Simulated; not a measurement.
# Calculated records

**Co in W(100), 2x2: scattering by a point defect**

The cell holds 72 atoms: 71 W and 1 Co. Its edges and angles: a = 6.330 Å, b = 6.330 Å, c = 28.483 Å, α = 90.0°, β = 90.0°, γ = 90.0°. It derives from W. Regions: lead, 40 atoms (40 W); scattering region, 32 atoms (31 W and 1 Co). The structure is stacked along c, and the current runs across the ab planes.

| Quantity | Value |
| --- | --- |
| method | plane-wave DFT, PBE, PAW files, collinear spin; relaxation with the lead's layers held; PAW set soft_1 (and 2 further levels or steps) |
| program | unnamed code |
| settings of one run | cutoff 420 eV, 4×4×1 k-mesh, Fermi-Dirac occupations, smearing width 0.1 eV, face W(100), defect Co, site substitutional, lateral cell 2x2, PAW set soft 1, starting moments on Co, summing to 2 μB |
| cost | 3 runs, 1.8 h in all on 4 threads of Arm Neoverse V1, shared host (the runs of this entry) |
| notes | The run is spin-polarised, with a total moment of 1.99 μB a cell (absolute 2.41). The program’s warnings: slots ram shed and symmetry narrowed by constraints. Spin-orbit coupling is left out, which matters for W. One magnetic start was tried, and the two spins conduct in parallel without mixing. |
| share of channels that pass, rigid | 0.713 |
| area resistance, rigid | 0.358 fΩ m² |
| resistivity per at.% from the area resistance, times 3/4, rigid | 6.78 µΩ cm |
| share of channels that pass, relaxed | 0.718 |
| area resistance, relaxed | 0.357 fΩ m² |
| resistivity per at.% from the area resistance, times 3/4, relaxed | 6.77 µΩ cm |

The plane of defects adds 0.36 fΩ m². Scaled to one atomic per cent that is 9.0 µΩ cm as it stands and 6.8 with the factor 3/4 for isotropic scattering on a spherical Fermi surface; with the reflection in place of the resistance taken as linear in the density it would be 4.9. These are rough estimates of the dilute value, not bounds. One Co in each 2x2 cell reflects 28 % of the lead's channels.

[Hosts, paths, dates, database ids (printed as entryN), source tags and the programs' standing remarks are cut or masked in the printed files.]
